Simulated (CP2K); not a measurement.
Two runs for the S L₂,₃ edge of 2-methylthiopyridine. Run A: CP2K XAS_TDP, all-electron GAPW, PBEh(45%), aug-cc-pVDZ, TDA, ZORA, spin–orbit coupling. Run B differs in one setting.

First lines with a strength over 0.0003. A:

| atom | energy (eV) | states | strength, one atom |
| --- | --- | --- | --- |
| S2 (bonded to 2 C) | 163.89 | 1 | 0.0018 |
|  | 164.14 | 1 | 0.0014 |
|  | 164.66 | 1 | 0.0005 |
|  | 164.73 | 2 | 0.0005 |
|  | 164.98 | 1 | 0.0014 |

B:

| atom | energy (eV) | states | strength, one atom |
| --- | --- | --- | --- |
| S2 (bonded to 2 C) | 165.05 | 1 | 0.0016 |
|  | 165.30 | 1 | 0.0015 |
|  | 165.73 | 1 | 0.0008 |
|  | 166.01 | 2 | 0.0004 |
|  | 166.07 | 2 | 0.0003 |

Question: Which was it: the basis, GW2X switched on, the functional?

The functional (functional from PBEh(45%) to BHandHLYP; the lines alone don't name the new value). A functional moves all lines by electronvolts and changes their spacings and strengths. The lowest line over the strength cut lies at 165.05 eV, against 163.89 eV (PBEh(45%), aug-cc-pVDZ).

What the underlying runs cost (CP2K, core-level spectrum, C6H7NS, 15 atoms, basis aug-cc-pVDZ), all on 2 threads of Arm Neoverse V2, shared host:

| level | wall time |
| --- | --- |
| PBEh(45%), all-electron | 2.7 min |
| BHandHLYP, all-electron | 2.8 min |

[Hosts, paths, dates, database ids (printed as entryN), source tags and the programs' standing remarks are cut or masked in the printed files.]
